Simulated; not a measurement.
# KZnF3 (001), KF faces on Ag(100): work function and capacitance, part 2 of 4

Aim: how a film of KZnF3 (001), KF faces changes the work function of Ag(100), and how thick it looks to a field.

Plane-wave DFT, PBE-D3(BJ), built-in PAW.

So far, work function, upper face (eV): step 2 (the bare metal) 4.24.

## Step 3: Film on the metal, relaxed, 15 atoms, units 1

System of this step: 1 unit of KZnF3 (001), KF faces on Ag(100). The cell holds 15 atoms: 8 Ag, 2 K, 4 F and 1 Zn. Its edges and angles: a = 4.050 Å, b = 4.050 Å, c = 31.887 Å, α = 90.0°, β = 90.0°, γ = 90.0°. Regions: metal, 8 atoms (8 Ag); film, 7 atoms (2 K, 4 F and 1 Zn). Vacuum lies along c.

The structure is relaxed first, because levels and dipoles at a surface follow the positions of the outer atoms.

Contents of input.yaml:

```yaml
crystal:
  lattice:
    - [4.05, 0.0, 0.0]
    - [0.0, 4.05, 0.0]
    - [0.0, 0.0, 31.8874263866]
  atoms:
    - { symbol: Ag, position: [0.0, 0.5, 0.2822429095] }
    - { symbol: Ag, position: [0.5, 0.0, 0.2822429095] }
    - { symbol: Ag, position: [0.0, 0.0, 0.346880993] }
    - { symbol: Ag, position: [0.5, 0.5, 0.346880993] }
    - { symbol: Ag, position: [0.0, 0.5, 0.4115190765] }
    - { symbol: Ag, position: [0.5, 0.0, 0.4115190765] }
    - { symbol: Ag, position: [0.0, 0.0, 0.47615716] }
    - { symbol: Ag, position: [0.5, 0.5, 0.47615716] }
    - { symbol: K, position: [0.0, 0.0, 0.5907477812] }
    - { symbol: F, position: [0.5, 0.5, 0.5907477812] }
    - { symbol: Zn, position: [0.5, 0.5, 0.6542524359] }
    - { symbol: F, position: [0.0, 0.5, 0.6542524359] }
    - { symbol: F, position: [0.5, 0.0, 0.6542524359] }
    - { symbol: K, position: [0.0, 0.0, 0.7177570905] }
    - { symbol: F, position: [0.5, 0.5, 0.7177570905] }
kpoints:
  mp_grid: { grid: [8, 8, 1] }
hamiltonian:
  xc: pbe
  dispersion: d3bj
scf:
  occupations: { method: fermi_dirac, width: 0.1 }
  convergence: { dr2_threshold: 1.0e-09 }
efield:
  axis: 3
  dipole_correction: true
  ramp_position: 0.97
  ramp_width: 0.06
relax:
  f_tol: 0.01
  max_steps: 90
  constraints: [{ sites: [0, 1, 2, 3] }]
output:
  write_potential: true
  write_density: true
  volumetric_format: npy
```

On the command line:

```sh
dft run input.yaml --threads 4 --pin off --max-ram 12288MiB --backend cpu --events-out ev --progress --plain --runs-dir out
```

Numbers of over 12 decimals in the logs are rounded to 6 here.

What it wrote:

```text
[...]
Crystal: 15 atoms, lattice volume = 523.034 Å³
Basis set: ecut = 420 eV, 10283 PW (Γ), exchange–correlation on 60×60×432 points (8 copies of the dense FFT grid, shifted against one another)
Bands: 126, of which v1, the nominal top of the filled ones, is band 105 counted from 1 (104 counted from 0)
Symmetry: 8 space group operations
[...]
k-points: 15 of 64
[...]
SCF iter   1: F=—  HF=-70361.974552 eV  |F-HF|=—  |Δ(HF+E_count)|=         —  Δρ=1.49e-3  dr2=2.17e-1  ethr=1.77e-3  p=0.078 e·Å  D=2.69e-2 V/Å  ΔV_dip=-0.86 eV  dr2_dipole=2.98e-2  V_vac-E_F(+/−)=3.26/4.12 eV  ⟨swp⟩=6.6  Hψ=7508  notcnv=0  defer=85
[...]
SCF iter  12: F=-70361.967941 eV  HF=-70361.967941 eV  |F-HF|=1.44e-9  |Δ(HF+E_count)|=   1.19e-8  Δρ=1.81e-7  dr2=1.95e-10  ethr=1.00e-12  p=0.035 e·Å  D=1.20e-2 V/Å  ΔV_dip=-0.38 eV  dr2_dipole=1.81e-11  V_vac-E_F(+/−)=3.85/4.23 eV  ⟨swp⟩=7.3  Hψ=9881  notcnv=0
SCF 1 converged in 12 iterations: F = -70361.967941 eV  dr2 = 1.95e-10
[...]
relax step   1: F+E_penalty+E_count = -70361.96794077 eV  Δ(F+E_penalty+E_count) = +0.000e0 eV  max|allowed force component| = 4.780e-1 eV/Å  Δτ_max = 0.0000 Å  (12 SCF iters, accepted)
[...]
SCF iter  11: F=-70361.992349 eV  HF=-70361.992349 eV  |F-HF|=1.91e-9  |Δ(HF+E_count)|=   1.35e-8  Δρ=3.44e-7  dr2=4.76e-10  ethr=1.00e-12  p=0.010 e·Å  D=3.60e-3 V/Å  ΔV_dip=-0.11 eV  dr2_dipole=8.13e-12  V_vac-E_F(+/−)=4.12/4.24 eV  ⟨swp⟩=8.0  Hψ=10598  notcnv=0
SCF 2 converged in 11 iterations: F = -70361.992349 eV  dr2 = 4.76e-10
relax step   2: F+E_penalty+E_count = -70361.99234900 eV  Δ(F+E_penalty+E_count) = -2.441e-2 eV  max|allowed force component| = 2.914e-1 eV/Å  Δτ_max = 0.1949 Å  (11 SCF iters, accepted)
SCF iter   1: F=—  HF=-70362.104492 eV  |F-HF|=—  |Δ(HF+E_count)|=         —  Δρ=8.34e-3  dr2=2.35e-1  ethr=7.12e-4  p=0.010 e·Å  D=3.60e-3 V/Å  ΔV_dip=-0.11 eV  dr2_dipole=1.93e-3  V_vac-E_F(+/−)=4.14/4.25 eV  ⟨swp⟩=5.1  Hψ=5609  notcnv=0  defer=158
[...]
SCF iter  11: F=-70362.038808 eV  HF=-70362.038808 eV  |F-HF|=3.20e-10  |Δ(HF+E_count)|=   5.52e-9  Δρ=4.64e-7  dr2=9.59e-10  ethr=1.00e-12  p=0.030 e·Å  D=1.03e-2 V/Å  ΔV_dip=-0.33 eV  dr2_dipole=1.14e-11  V_vac-E_F(+/−)=3.91/4.24 eV  ⟨swp⟩=8.0  Hψ=10569  notcnv=0
SCF 3 converged in 11 iterations: F = -70362.038808 eV  dr2 = 9.59e-10
relax step   3: F+E_penalty+E_count = -70362.03880838 eV  Δ(F+E_penalty+E_count) = -4.646e-2 eV  max|allowed force component| = 1.546e-1 eV/Å  Δτ_max = 0.1915 Å  (11 SCF iters, accepted)
[...]
relax step   4: F+E_penalty+E_count = -70362.07097562 eV  Δ(F+E_penalty+E_count) = -3.217e-2 eV  max|allowed force component| = 1.277e-1 eV/Å  Δτ_max = 0.1969 Å  (12 SCF iters, accepted)
[...]
relax step   5: F+E_penalty+E_count = -70362.09521130 eV  Δ(F+E_penalty+E_count) = -2.424e-2 eV  max|allowed force component| = 3.974e-2 eV/Å  Δτ_max = 0.1950 Å  (12 SCF iters, accepted)
[...]
relax step   6: F+E_penalty+E_count = -70362.10352894 eV  Δ(F+E_penalty+E_count) = -8.318e-3 eV  max|allowed force component| = 8.146e-2 eV/Å  Δτ_max = 0.1950 Å  (12 SCF iters, accepted)
[...]
relax step   7: F+E_penalty+E_count = -70362.10442920 eV  Δ(F+E_penalty+E_count) = -9.003e-4 eV  max|allowed force component| = 3.862e-2 eV/Å  Δτ_max = 0.0322 Å  (10 SCF iters, accepted)
[...]
relax step   8: F+E_penalty+E_count = -70362.10478048 eV  Δ(F+E_penalty+E_count) = -3.513e-4 eV  max|allowed force component| = 1.173e-2 eV/Å  Δτ_max = 0.0106 Å  (9 SCF iters, accepted)
SCF iter   1: F=—  HF=-70362.104148 eV  |F-HF|=—  |Δ(HF+E_count)|=         —  Δρ=3.13e-4  dr2=2.79e-4  ethr=1.17e-6  p=0.105 e·Å  D=3.63e-2 V/Å  ΔV_dip=-1.16 eV  dr2_dipole=2.54e-6  V_vac-E_F(+/−)=3.06/4.22 eV  ⟨swp⟩=3.1  Hψ=3544  notcnv=0  defer=154
[...]
SCF iter   8: F=-70362.104849 eV  HF=-70362.104849 eV  |F-HF|=4.95e-10  |Δ(HF+E_count)|=   1.99e-9  Δρ=1.89e-7  dr2=5.13e-10  ethr=1.00e-12  p=0.106 e·Å  D=3.65e-2 V/Å  ΔV_dip=-1.17 eV  dr2_dipole=1.69e-10  V_vac-E_F(+/−)=3.05/4.22 eV  ⟨swp⟩=7.0  Hψ=9872  notcnv=0
SCF 9 converged in 8 iterations: F = -70362.104849 eV  dr2 = 5.13e-10
relax step   9: F+E_penalty+E_count = -70362.10484941 eV  Δ(F+E_penalty+E_count) = -6.893e-5 eV  max|allowed force component| = 3.022e-3 eV/Å  Δτ_max = 0.0065 Å  (8 SCF iters, accepted)
NSCF: frozen V_eff on 15 k-points
[...]
SCF converged after 8 iterations
Free energy (F): -70362.104849 eV
[...]
Internal energy: -70362.005301 eV  (E = F + TS)
E sigma→0 (E₀):  -70362.055075 eV
Entropy (-TS):   -0.099549 eV (-6.637 meV/atom)
Fermi energy:    3.770325 eV
Dipole field:    D = 0.036557 V/Å  (p = 0.105666 e·Å, saw-weighted, corrected)
Work function:   Φ+ = 3.0513 eV   Φ− = 4.2169 eV
[...]
--- Forces (eV/Å), atoms counted from 1 ---
  atom   1  Ag    -0.00000000     0.00000000     0.03554799
  atom   2  Ag     0.00000000     0.00000000     0.03554799
  atom   3  Ag     0.00000000     0.00000000    -0.03942356
  atom   4  Ag     0.00000000     0.00000000    -0.02863573
  atom   5  Ag     0.00000000     0.00000000    -0.00000878
  atom   6  Ag     0.00000000     0.00000000    -0.00000878
  atom   7  Ag     0.00000000     0.00000000     0.00101209
  atom   8  Ag    -0.00000000     0.00000000    -0.00069946
  atom   9  K      0.00000000     0.00000000    -0.00013406
  atom  10  F     -0.00000000     0.00000000    -0.00231317
  atom  11  Zn    -0.00000000     0.00000000     0.00302153
  atom  12  F      0.00000000     0.00000000    -0.00082252
  atom  13  F     -0.00000000     0.00000000    -0.00082252
  atom  14  K      0.00000000     0.00000000    -0.00056455
  atom  15  F      0.00000000     0.00000000    -0.00167540
  max |Σ_I F_I| component: 2.11e-5 eV/Å
--- Band table (eV; the first three rows and the last of 15) ---
  k-point 0: bands = [... 101 lower, 1.1419, 1.2162, 1.2955, 3.5524, 5.0231, 5.9109, 6.2411, 6.2411, ... 17 higher]
  k-point 1: bands = [... 101 lower, 1.0794, 1.1451, 1.4884, 3.7864, 5.2113, 5.3458, 6.0948, 6.6320, ... 17 higher]
  k-point 2: bands = [... 101 lower, 0.9044, 0.9575, 2.0903, 3.4456, 4.4020, 5.0230, 6.1665, 6.5981, ... 17 higher]
  k-point 14: bands = [... 101 lower, 3.2317, 3.3607, 3.3607, 3.4466, 3.8557, 3.8557, 3.9167, 3.9300, ... 17 higher]
--- Relaxed structure (9 steps of the walk, 9 accepted, 0 SCFs on fresh bases) ---
  F+E_penalty+E_count = -70362.10484941 eV   max|allowed force component| = 3.022e-3 eV/Å
  atoms:
    - { symbol: Ag, position: [0.0, 0.5, 0.2822429095] }
    - { symbol: Ag, position: [0.5, 0.0, 0.2822429095] }
    - { symbol: Ag, position: [0.0, 0.0, 0.346880993] }
    - { symbol: Ag, position: [0.5, 0.5, 0.346880993] }
    - { symbol: Ag, position: [0, 0.5, 0.411768] }
    - { symbol: Ag, position: [0.5, 0.0, 0.411768] }
    - { symbol: Ag, position: [0, 0.0, 0.473114] }
    - { symbol: Ag, position: [0.5, 0.5, 0.479049] }
    - { symbol: K, position: [0, 0.0, 0.572748] }
    - { symbol: F, position: [0.5, 0.5, 0.567900] }
    - { symbol: Zn, position: [0.5, 0.5, 0.632630] }
    - { symbol: F, position: [0, 0.5, 0.632863] }
    - { symbol: F, position: [0.5, 0.0, 0.632863] }
    - { symbol: K, position: [0, 0.0, 0.693618] }
    - { symbol: F, position: [0.5, 0.5, 0.697268] }
```

It took 5.4 min on 4 threads of Arm Neoverse V1, shared host; peak memory 1.9 GiB; 21 min of CPU time.

The steps of the relaxation:

| step | energy less that of the first step (eV) | largest force component (eV/Å) |
| --- | --- | --- |
| 1 | 0.0000 | 0.4780 |
| 2 | -0.0244 | 0.2914 |
| 3 | -0.0709 | 0.1546 |
| 4 | -0.1030 | 0.1277 |
| 5 | -0.1273 | 0.0397 |
| 6 | -0.1356 | 0.0815 |
| 7 | -0.1365 | 0.0386 |
| 8 | -0.1368 | 0.0117 |
| 9 | -0.1369 | 0.0030 |

The run keeps the 8 symmetry operations that it works with, so distortions that break them were not tested.

The atoms that moved most (Å):

| atom | dx | dy | dz | length |
| --- | --- | --- | --- | --- |
| K14 | 0.000 | 0.000 | -0.770 | 0.770 |
| F10 | 0.000 | 0.000 | -0.729 | 0.729 |
| Zn11 | 0.000 | 0.000 | -0.689 | 0.689 |
| F12 | 0.000 | 0.000 | -0.682 | 0.682 |
| F13 | 0.000 | 0.000 | -0.682 | 0.682 |
| F15 | 0.000 | 0.000 | -0.653 | 0.653 |
| K9 | 0.000 | 0.000 | -0.574 | 0.574 |
| Ag7 | 0.000 | 0.000 | -0.097 | 0.097 |

This step gave:

```
energy at zero smearing        : -70362.0551 eV
work function, upper face      : 3.051 eV
work function, lower face      : 4.217 eV
dipole along the normal        : 0.1057 e·Å
step between the vacuum levels : -1.166 eV
```

Running mean over 2.061 and then 4.05 Å of the planar mean; the ramp of the sawtooth is left out. Table of electron's electrostatic potential energy less the Fermi level by z:

| z (Å) | electron's electrostatic potential energy less the Fermi level (eV) |
| --- | --- |
| 4 | 4.21 |
| 5 | 4.15 |
| 6 | 3.47 |
| 7 | 1.38 |
| 8 | -1.14 |
| 9 | -3.66 |
| 10 | -5.60 |
| 11 | -6.13 |
| 12 | -6.19 |
| 13 | -6.18 |
| 14 | -5.85 |
| 15 | -4.39 |
| 16 | -3.09 |
| 17 | -2.22 |
| 18 | -1.93 |
| 19 | -2.78 |
| 20 | -3.33 |
| 21 | -3.15 |
| 22 | -1.83 |
| 23 | -0.125 |
| 24 | 1.39 |
| 25 | 2.62 |
| 26 | 3.03 |
| 27 | 3.05 |
| 28 | 3.05 |

The relaxation took 9 steps and lowered the energy by 0.14 eV; the largest force on the free atoms ends at 0.0030 eV/Å.

The work function is now 3.05 eV, -1.18 eV from the bare metal.

## Step 4: Single point, 15 atoms, units 1, field 0.1 V/Å

A sawtooth potential applies the field, turning back in the middle of the vacuum. With the dipole correction the typed value is the field outside the slab. The induced dipole is small, so the SCF threshold is tight.

Contents of input.yaml:

```yaml
crystal:
  lattice:
    - [4.05, 0.0, 0.0]
    - [0.0, 4.05, 0.0]
    - [0.0, 0.0, 31.8874263866]
  atoms:
    - { symbol: Ag, position: [0.0, 0.5, 0.2822429095] }
    - { symbol: Ag, position: [0.5, 0.0, 0.2822429095] }
    - { symbol: Ag, position: [0.0, 0.0, 0.346880993] }
    - { symbol: Ag, position: [0.5, 0.5, 0.346880993] }
    - { symbol: Ag, position: [0.0, 0.5, 0.4117683131] }
    - { symbol: Ag, position: [0.5, 0.0, 0.4117683131] }
    - { symbol: Ag, position: [0.0, 0.0, 0.473113837] }
    - { symbol: Ag, position: [0.5, 0.5, 0.479048704] }
    - { symbol: K, position: [0.0, 0.0, 0.5727479537] }
    - { symbol: F, position: [0.5, 0.5, 0.5678998131] }
    - { symbol: Zn, position: [0.5, 0.5, 0.6326296778] }
    - { symbol: F, position: [0.0, 0.5, 0.6328628875] }
    - { symbol: F, position: [0.5, 0.0, 0.6328628875] }
    - { symbol: K, position: [0.0, 0.0, 0.6936177602] }
    - { symbol: F, position: [0.5, 0.5, 0.6972679468] }
kpoints:
  mp_grid: { grid: [8, 8, 1] }
hamiltonian:
  xc: pbe
  dispersion: d3bj
scf:
  occupations: { method: fermi_dirac, width: 0.1 }
  convergence: { dr2_threshold: 1.0e-10 }
efield:
  axis: 3
  dipole_correction: true
  ramp_position: 0.97
  ramp_width: 0.06
  amplitude: 0.1
output:
  write_potential: true
  write_density: true
  volumetric_format: npy
```

What it wrote:

```text
[...]
Crystal: 15 atoms, lattice volume = 523.034 Å³
Basis set: ecut = 420 eV, 10283 PW (Γ)
Bands: 126, of which v1, the nominal top of the filled ones, is band 105 counted from 1 (104 counted from 0)
Symmetry: 8 space group operations
[...]
k-points: 15 of 64
[...]
SCF iter   1: F=—  HF=-70367.948947 eV  |F-HF|=—  |Δ(HF+E_count)|=         —  Δρ=5.82e-2  dr2=2.10e1  ethr=3.10e-3  p=0.146 e·Å  D=5.05e-2 V/Å  ΔV_dip=-1.61 eV  dr2_dipole=9.99e-1  V_vac-E_F(+/−)=5.37/4.05 eV  ⟨swp⟩=6.5  Hψ=7602  notcnv=0  defer=100
[...]
SCF iter  16: F=-70362.121216 eV  HF=-70362.121216 eV  |F-HF|=2.04e-10  |Δ(HF+E_count)|=  8.73e-11  Δρ=7.94e-8  dr2=4.23e-11  ethr=1.00e-12  p=0.223 e·Å  D=7.73e-2 V/Å  ΔV_dip=-2.46 eV  dr2_dipole=2.35e-13  V_vac-E_F(+/−)=4.04/3.57 eV  ⟨swp⟩=16.4  Hψ=8011  notcnv=0
SCF 1 converged in 16 iterations: F = -70362.121216 eV  dr2 = 4.23e-11
[...]
SCF converged after 16 iterations
Free energy (F): -70362.121216 eV
[...]
Internal energy: -70362.021585 eV  (E = F + TS)
E sigma→0 (E₀):  -70362.071400 eV
Entropy (-TS):   -0.099631 eV (-6.642 meV/atom)
Fermi energy:    3.628769 eV
Dipole field:    D = 0.077260 V/Å  (p = 0.223319 e·Å, saw-weighted, corrected)
Work function:   not extracted (applied field tilts the vacuum); planar V_es + V_field profile in the machine report
[...]
--- Band table (eV; the first three rows and the last of 15) ---
  k-point 0: bands = [... 101 lower, 1.0100, 1.0774, 1.1521, 3.4082, 4.8876, 6.0877, 6.1001, 6.1001, ... 17 higher]
  k-point 1: bands = [... 101 lower, 0.9402, 1.0021, 1.3533, 3.6420, 5.0702, 5.2091, 6.2838, 6.4910, ... 17 higher]
  k-point 2: bands = [... 101 lower, 0.7635, 0.9280, 1.9527, 3.3045, 4.2569, 4.8819, 6.0265, 6.7866, ... 17 higher]
  k-point 14: bands = [... 101 lower, 3.0912, 3.2185, 3.2185, 3.3060, 3.7197, 3.7197, 3.7710, 3.7843, ... 17 higher]
```

Run time: 64 s. Hardware: 4 threads; peak memory 2.1 GiB; 4.3 min of CPU time.

In the SCF lines HF is the Harris–Foulkes energy and dr2 the Hartree energy of the density residual, in eV; the loop may stop once dr2 is under the threshold and the program's other checks hold. Hψ counts applications of the Hamiltonian.

This step gave:

```yaml
energy_at_zero_smearing: -70362.0714 eV
dipole_along_the_normal: 0.2233 e·Å
```

The dipole is 0.223 e·Å.

## Step 5: Single point, 15 atoms, units 1, field -0.1 V/Å

input.yaml: that of step 4 with these lines changed.

```diff
@@ -34,3 +34,3 @@
   ramp_width: 0.06
-  amplitude: 0.1
+  amplitude: -0.1
 output:
```

What it wrote:

```text
[...]
Crystal: 15 atoms, lattice volume = 523.034 Å³
Basis set: ecut = 420 eV, 10283 PW (Γ)
Bands: 126, of which v1, the nominal top of the filled ones, is band 105 counted from 1 (104 counted from 0)
Symmetry: 8 space group operations
[...]
k-points: 15 of 64
[...]
SCF iter   1: F=—  HF=-70367.906371 eV  |F-HF|=—  |Δ(HF+E_count)|=         —  Δρ=5.81e-2  dr2=2.09e1  ethr=3.10e-3  p=-0.146 e·Å  D=-5.05e-2 V/Å  ΔV_dip=1.61 eV  dr2_dipole=9.01e-1  V_vac-E_F(+/−)=4.00/5.33 eV  ⟨swp⟩=6.5  Hψ=7603  notcnv=0  defer=94
[...]
SCF iter  17: F=-70362.100088 eV  HF=-70362.100088 eV  |F-HF|=1.46e-10  |Δ(HF+E_count)|=  5.68e-10  Δρ=9.24e-8  dr2=4.44e-11  ethr=1.00e-12  p=-0.012 e·Å  D=-4.13e-3 V/Å  ΔV_dip=0.13 eV  dr2_dipole=3.12e-14  V_vac-E_F(+/−)=2.00/4.81 eV  ⟨swp⟩=15.0  Hψ=8658  notcnv=0
SCF 1 converged in 17 iterations: F = -70362.100088 eV  dr2 = 4.44e-11
[...]
SCF converged after 17 iterations
Free energy (F): -70362.100088 eV
[...]
Internal energy: -70362.000620 eV  (E = F + TS)
E sigma→0 (E₀):  -70362.050354 eV
Entropy (-TS):   -0.099468 eV (-6.631 meV/atom)
Fermi energy:    3.910318 eV
Dipole field:    D = -0.004132 V/Å  (p = -0.011945 e·Å, saw-weighted, corrected)
Work function:   not extracted (applied field tilts the vacuum); planar V_es + V_field profile in the machine report
[...]
--- Band table (eV; the first three rows and the last of 15) ---
  k-point 0: bands = [... 101 lower, 1.2738, 1.3536, 1.4375, 3.6942, 5.1503, 5.6897, 6.3807, 6.3807, ... 17 higher]
  k-point 1: bands = [... 101 lower, 1.2172, 1.2867, 1.6231, 3.9285, 5.3509, 5.4706, 5.8635, 6.6810, ... 17 higher]
  k-point 2: bands = [... 101 lower, 1.0323, 1.0440, 2.2271, 3.5853, 4.5449, 5.1627, 6.2459, 6.3878, ... 17 higher]
  k-point 14: bands = [... 101 lower, 3.3708, 3.5015, 3.5015, 3.5856, 3.9904, 3.9904, 4.0612, 4.0744, ... 17 higher]
```

Run time: 69 s. Hardware: 4 threads; peak memory 2.1 GiB; 4.6 min of CPU time.

This step gave:

```
energy at zero smearing : -70362.0504 eV
dipole along the normal : -0.01194 e·Å
```

The dipole is -0.0119 e·Å.

[end of part 2 of 4]

[Logs are printed without paths, hosts, clocks, repeated set-up lines and the standing remarks that a program may print on its own settings, such as how far it seeks lower states.]

[Hosts, paths, dates, database ids (printed as entryN), source tags and the programs' standing remarks are cut or masked in the printed files.]

[Maps of the electrostatic potential energy from the program leave out the sawtooth potential of an applied field or a dipole correction, so their vacuum need not be flat; planar profiles and work functions include it.]
